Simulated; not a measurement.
# H-capped ZnSe nanowire along [110] (100 atoms): cost and accuracy of settings, part 3 of 3

One fixed geometry of H-capped ZnSe nanowire along [110] (100 atoms) is solved on a ladder of settings. A setting counts as converged where the r.m.s. difference of forces stays under 1 % of the r.m.s. force.

Kohn-Sham DFT, PBE, PAW (set soft_2, large core), plane waves.

The cell: 32 Zn, 28 Se and 40 H. Caps of real hydrogen don't mimic the fractional bonds of a polar compound. Beside vacuum, support functions can miss their usual error bounds without a warning.

So far. Step 6 (Accuracy high): Forces differ from the reference by 0.006 meV/Å r.m.s., 0.0011 % of their size, well within a tolerance of 1 %. Step 7 (Small-core PAW): Forces differ from the reference by 1.6 meV/Å r.m.s., 0.32 % of their size.

**9. What the reference run shows (continued)**

ELF in the ca plane at fractional y = 0.414, with atoms of Zn and Se and H within 0.2 Å of it. It is the smooth field of the valence electrons, not physical close to the nuclei.

Values in units of 1e-1, 13 rows by 16 columns, each cell a mean:
```
0.0 0.0 0.0 0.0 0.0 0.0 0.0 0.0 0.0 0.0 0.0 0.0 0.0 0.0 0.0 0.0
0.5 1.7 2.1 1.0 0.7 1.6 2.2 1.0 0.6 1.8 2.0 0.9 0.7 1.6 2.1 0.9
5.9 9.3 7.9 3.6 2.5 6.1 9.3 8.0 6.4 9.5 7.8 3.3 2.5 6.1 9.3 8.1
1.1 2.1 1.7 1.0 0.9 1.5 2.0 1.5 1.1 2.1 1.7 1.0 0.9 1.5 2.1 1.7
2.6 1.9 0.8 0.4 0.4 0.5 1.2 2.2 2.5 1.8 0.9 0.4 0.3 0.5 1.4 2.3
3.4 7.2 6.4 2.2 1.1 4.0 7.7 5.1 3.3 7.0 6.5 2.2 1.2 4.2 7.7 4.9
4.3 3.8 2.1 0.9 0.6 1.5 3.0 4.3 4.4 3.8 2.2 0.9 0.6 1.5 3.0 4.2
0.6 0.5 0.6 0.8 0.9 0.7 0.5 0.6 0.7 0.5 0.6 0.8 0.8 0.7 0.5 0.6
4.8 6.3 4.7 1.4 0.8 3.6 6.3 5.1 4.7 6.4 4.7 1.3 0.8 3.5 6.3 5.2
5.0 5.8 3.5 1.1 0.8 2.6 5.4 5.3 5.0 5.8 3.5 1.1 0.8 2.6 5.4 5.4
0.3 1.2 2.5 2.7 2.7 2.7 1.7 0.4 0.3 1.2 2.5 2.6 2.6 2.7 1.6 0.4
0.0 0.1 0.3 0.4 0.5 0.3 0.1 0.0 0.0 0.1 0.3 0.4 0.4 0.3 0.1 0.0
0.0 0.0 0.0 0.0 0.0 0.0 0.0 0.0 0.0 0.0 0.0 0.0 0.0 0.0 0.0 0.0
```
Columns run along c (8.0 Å), rows up along a (22.1 Å). Atoms in or near the plane, at fractional coordinates: Zn at (0.24, 0.24), Se at (0.00, 0.31), Zn at (0.75, 0.24), Se at (0.50, 0.31), Zn at (0.25, 0.50), Se at (0.00, 0.56), Zn at (0.75, 0.50), Se at (0.51, 0.56), Zn at (0.25, 0.76), Zn at (0.75, 0.76), H at (0.10, 0.80), H at (0.41, 0.80), H at (0.91, 0.80), H at (0.59, 0.80).

Mean Löwdin charges: H -0.20, Se -0.87, Zn +1.24 e (they miss 1.3 % of the electrons, so they add up to more than the cell's charge). Within 0.4 eV of the Fermi level the largest share is H s (77 % of the projected weight).

**10. Structure statistics**

These statistics describe the geometry on which the runs were made.

Normalised to the volume that the atoms fill. Pair distribution functions g(r), in bins of 0.2 Å:

```
r (Å)  total   H-H  H-Zn  H-Se  Zn-Zn  Zn-Se  Se-Se
 1.30   0.09  0.00  0.00  0.38   0.00   0.00   0.00
 1.50   3.42  4.61  7.29  3.64   0.00   0.00   0.00
 1.70   0.00  0.00  0.00  0.00   0.00   0.00   0.00
 1.90   0.00  0.00  0.00  0.00   0.00   0.00   0.00
 2.10   0.00  0.00  0.00  0.00   0.00   0.00   0.00
 2.30   0.03  0.00  0.00  0.00   0.00   0.16   0.00
 2.50   2.93  1.87  0.00  0.00   0.00  14.69   0.00
 2.70   0.00  0.00  0.00  0.00   0.00   0.00   0.00
 2.90   0.38  0.00  1.50  0.00   0.00   0.00   0.00
 3.10   0.06  0.30  0.06  0.00   0.00   0.00   0.00
 3.30   1.48  0.48  2.07  3.93   0.00   0.00   0.00
 3.50   0.00  0.00  0.00  0.00   0.00   0.00   0.00
 3.70   0.27  1.72  0.00  0.00   0.00   0.00   0.00
 3.90   1.31  1.78  0.00  0.00   5.35   0.00   6.10
 4.10   2.48  2.22  0.30  2.04   8.50   0.00   9.20
 4.30   1.40  0.88  3.27  1.89   0.00   0.00   0.00
 4.50   0.13  0.80  0.00  0.00   0.00   0.00   0.00
 4.70   1.88  0.90  0.00  0.00   0.00   9.71   0.00
 4.90   0.26  0.00  0.90  0.12   0.00   0.00   0.00
 5.10   0.25  0.00  0.61  0.40   0.00   0.00   0.00
 5.30   0.67  0.03  1.65  1.06   0.00   0.00   0.00
 5.50   0.08  0.50  0.00  0.00   0.00   0.00   0.00
 5.70   0.78  1.25  0.00  0.00   3.02   0.00   3.43
 5.90   0.04  0.00  0.16  0.00   0.00   0.00   0.00
 6.10   1.07  0.03  0.39  1.39   0.00   3.65   0.00
 6.30   0.47  0.38  0.59  0.12   0.00   1.31   0.00
 6.50   0.63  0.42  0.73  1.65   0.00   0.00   0.00
 6.70   0.42  0.42  0.97  0.49   0.00   0.00   0.00
```

Bonds by pair of elements; cutoffs follow the first minimum of g(r), held within bounds set by covalent radii, and pairs that aren't listed don't count as bonded:

```
pair A-B  cutoff (Å)  bonds  mean length (Å)  spread (Å)  shortest (Å)  B about A  A about B
    H-Zn        1.96     28             1.55       0.026          1.49        0.7      0.875
    H-Se        1.88     12             1.46       0.034          1.40        0.3      0.429
   Zn-Se        2.93    100             2.46       0.026          2.40       3.12       3.57
```

How many atoms have how many bonded neighbours:

```csv
element,mean,1,4
H,1,40,0
Se,4,0,28
Zn,4,0,32
```

Bond angles, per cent of each kind in bins of 5°:

```csv
angle (°),Zn-Se-Zn,Se-Zn-Se,H-Zn-Se,H-Se-Zn,H-Zn-H
105–110,75.8,70.0,70.0,66.7,50.0
110–115,24.2,30.0,30.0,33.3,50.0
```

Bond angles (no mean is given where the spread exceeds 20°):

| angle | count | mean (°) | spread (°) |
| --- | --- | --- | --- |
| Zn-Se-Zn | 132 | 109 | 0.9 |
| Se-Zn-Se | 120 | 110 | 1 |
| H-Zn-Se | 60 | 109 | 1.3 |
| H-Se-Zn | 36 | 110 | 1.1 |
| H-Zn-H | 12 | 110 | 1.2 |

First main peaks of g(r), for some of the pairs, lie near 1.47 Å (H-H), 1.55 Å (H-Zn), 1.46 Å (H-Se), 4.01 Å (Zn-Zn), 2.46 Å (Zn-Se) and 4.01 Å (Se-Se). By these cutoffs all H atoms have 1, all Se atoms have 4 and all Zn atoms have 4 bonded neighbours. The Zn-Se-Zn angle averages 109° with a spread of 0.9°.

The surroundings of Se44, which bears the longest force, nearest first, numbered as they follow in the input and with coordinates relative to it.

```csv
atom,x,y,z,distance (Å),bonds,Löwdin charge (e),Fx,Fy,Fz (eV/Å)
Se44,0.00,0.00,0.00,0.00,4,-0.60,-0.62,-2.26,0.09
H88,0.82,1.13,0.04,1.40,1,0.17,1.15,1.58,0.00
Zn39,-1.40,-0.08,-1.99,2.44,4,1.22,-1.10,0.79,-0.08
Zn43,-1.41,-0.03,2.02,2.46,4,1.23,-0.74,0.19,-0.15
Zn59,1.42,-2.06,-0.02,2.51,4,1.25,-0.34,0.23,0.04
H87,-2.30,1.19,2.00,3.27,1,-0.52,-0.36,0.71,-0.01
H85,-2.30,1.21,-1.99,3.27,1,-0.52,0.03,0.12,-0.03
Se40,-0.02,-0.06,3.99,3.99,4,-0.60,0.41,-0.60,0.17
```

The column of bonds counts only the pairs H-Zn within 1.96 Å, H-Se within 1.88 Å, Zn-Se within 2.93 Å; other neighbours, such as metal atoms beside each other in a compound, aren't counted, and periodic images can show an atom twice.

**11. Summary of results**

| Quantity | Value |
| --- | --- |
| free energy per atom | -1790.3720 eV/atom |
| r.m.s. force component | 0.5026 eV/Å |
| wall time of the 6 DFT runs | 14 min |

Tightening the reference moves its forces by 0.0011 % with the preset high at the same cutoff, within the tolerance. No finished run tests a higher cutoff or a denser k-mesh on its own, so convergence there is open, and in a cell without a clear gap sampling can be the largest error. Of the other numerical variants, support functions low (0.32 %) stays within 1 % of the reference; Γ point alone (29 %) lies over 1 %. Among the changes of functional, dispersion, potentials or spin set against this reference, dispersion D3(BJ)+ATM moves the forces most, by 31 meV/Å r.m.s. (6.2 %). Differences between support functions and plane waves include what basis error the plane-wave run still has.

7 levels are partly filled by over 2 % (on the run's k-points), and the list of levels jumps by 0.80 eV between +0.02 and +0.82 eV: the Fermi level sits among few, sparse states, as at a band edge, among defect levels or in a metal whose levels bunch into shells on a coarse mesh. With the cutoffs above, all H atoms have 1, all Se atoms have 4 and all Zn atoms have 4 bonded neighbours.

**Limits.** The geometry was built by rule and isn't relaxed at this level: its force components are 0.50 eV/Å r.m.s.

Measured cost of this study's runs, whether or not they are used above (Zn8H10Se7, 100 atoms, cutoff 420 eV), all on 8 threads of Arm Neoverse V2, shared host:

| run | level | k-mesh | runs | wall time |
| --- | --- | --- | --- | --- |
| SCF and DOS | PBE | 1×1×2 | 3 | 2.7 to 3.2 min each |
| SCF and DOS (altered settings) | PBE | 1×1×1 | 1 | 69 s |
| SCF | PBE, low-accuracy support functions | 1×1×2 | 1 | 2 min |
| SCF and DOS | PBE+D3(BJ) | 1×1×2 | 1 | 2.6 min |

[Logs are printed without paths, hosts, clocks, repeated set-up lines and the standing remarks that a program may print on its own settings, such as how far it seeks lower states.]

[Hosts, paths, dates, database ids (printed as entryN), source tags and the programs' standing remarks are cut or masked in the printed files.]
